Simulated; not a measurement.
Consider Pb(111).

The structure is that after relaxation.

The cell holds 4 atoms: 4 Pb. Cell: a = 3.500 Å, b = 3.500 Å, c = 26.574 Å, α = 90.0°, β = 90.0°, γ = 60.0°. Vacuum lies along c.

```
Pb
1.0
     3.50018    0.00000    0.00000
     1.75009    3.03124    0.00000
     0.00000    0.00000   26.57365
Pb
4
Direct
  0.00000 0.00000 0.33868
  0.33333 0.33333 0.44623
  0.66667 0.66667 0.55948
  0.00000 0.00000 0.66540
```

Computed with an electronic-structure code: plane-wave DFT, PBE, built-in PAW. Settings: cutoff 420 eV, 10×10×1 k-mesh, smearing width 0.1 eV, metal Pb, face 111, adsorbate Li, site hcp, 4 layers, coverage 0, PAW set soft 2. Values taken over the cell's volume include its vacuum.

Running mean over 2.858 Å of the planar mean; the ramp of the sawtooth is left out.

**Question.** Give the electron's electrostatic potential energy less the Fermi level against z at this level of theory.

In the vacuum the potential turns flat, and its height over the Fermi level, 3.75 eV, is the work function of the face beside that plateau.

The electron's electrostatic potential energy less the Fermi level by z:

z (Å), electron's electrostatic potential energy less the Fermi level (eV) and a bar from the least value:
```
      3.5       3.74 ##############################
      4.0       3.74 ##############################
      4.5       3.74 ##############################
      5.0       3.73 ##############################
      5.5       3.70 ##############################
      6.0       3.59 #############################
      6.5       3.24 ############################
      7.0       1.92 ########################
      7.5      -0.57 ################
      8.0      -3.19 ########
      8.5      -4.90 ###
      9.0      -5.37 #
      9.5      -5.45 #
     10.0      -5.47 #
     10.5      -5.49 #
     11.0      -5.49 #
     11.5      -5.48 #
     12.0      -5.42 #
     12.5      -5.17 ##
     13.0      -4.76 ###
     13.5      -4.71 ###
     14.0      -4.95 ##
     14.5      -5.36 #
     15.0      -5.49 #
     15.5      -5.61 
     16.0      -5.71 
     16.5      -5.71 
     17.0      -5.60 
     17.5      -5.45 #
     18.0      -5.16 ##
     18.5      -3.98 #####
     19.0      -1.54 #############
     19.5       1.10 ######################
     20.0       2.93 ###########################
     20.5       3.51 #############################
     21.0       3.68 ##############################
     21.5       3.73 ##############################
     22.0       3.74 ##############################
     22.5       3.75 ##############################
     23.0       3.75 ##############################
```

Measured cost of this study's runs, whether or not they are used above, all on 4 threads of Arm Neoverse V1, shared host:

| run | level | formula | atoms | k-mesh | cutoff | wall time |
| --- | --- | --- | --- | --- | --- | --- |
| relaxation of atoms | PBE | Pb | 4 | 10×10×1 | 420 eV | 9.6 s |
| relaxation of atoms and DOS | PBE | LiPb16 | 17 | 5×5×1 | 420 eV | 2 min |
| relaxation of atoms and DOS | PBE | LiPb8 | 18 | 5×5×1 | 420 eV | 4.2 min |
| relaxation of atoms | PBE | LiPb4 | 5 | 10×10×1 | 420 eV | 20 s |
| SCF | RPBE | LiPb16 | 17 | 5×5×1 | 420 eV | 45 s |
| SCF | revPBE | LiPb16 | 17 | 5×5×1 | 420 eV | 47 s |
| SCF | PBE | LiPb16 | 17 | 5×5×1 | 1034 eV | 5.1 min |
| SCF | PBE | LiPb16 | 17 | 5×5×1 | 420 eV | 46 s |
| relaxation of atoms (altered settings) | PBE+D4 | LiPb4 | 5 | 10×10×1 | 420 eV | 17 s |
| relaxation of atoms (altered settings) | PBE | Pb | 4 | 10×10×1 | 420 eV | 27 s |

[Logs are printed without paths, hosts, clocks, repeated set-up lines and the standing remarks that a program may print on its own settings, such as how far it seeks lower states.]

[Hosts, paths, dates, database ids (printed as entryN), source tags and the programs' standing remarks are cut or masked in the printed files.]

[Maps of the electrostatic potential energy from the program leave out the sawtooth potential of an applied field or a dipole correction, so their vacuum need not be flat; planar profiles and work functions include it.]
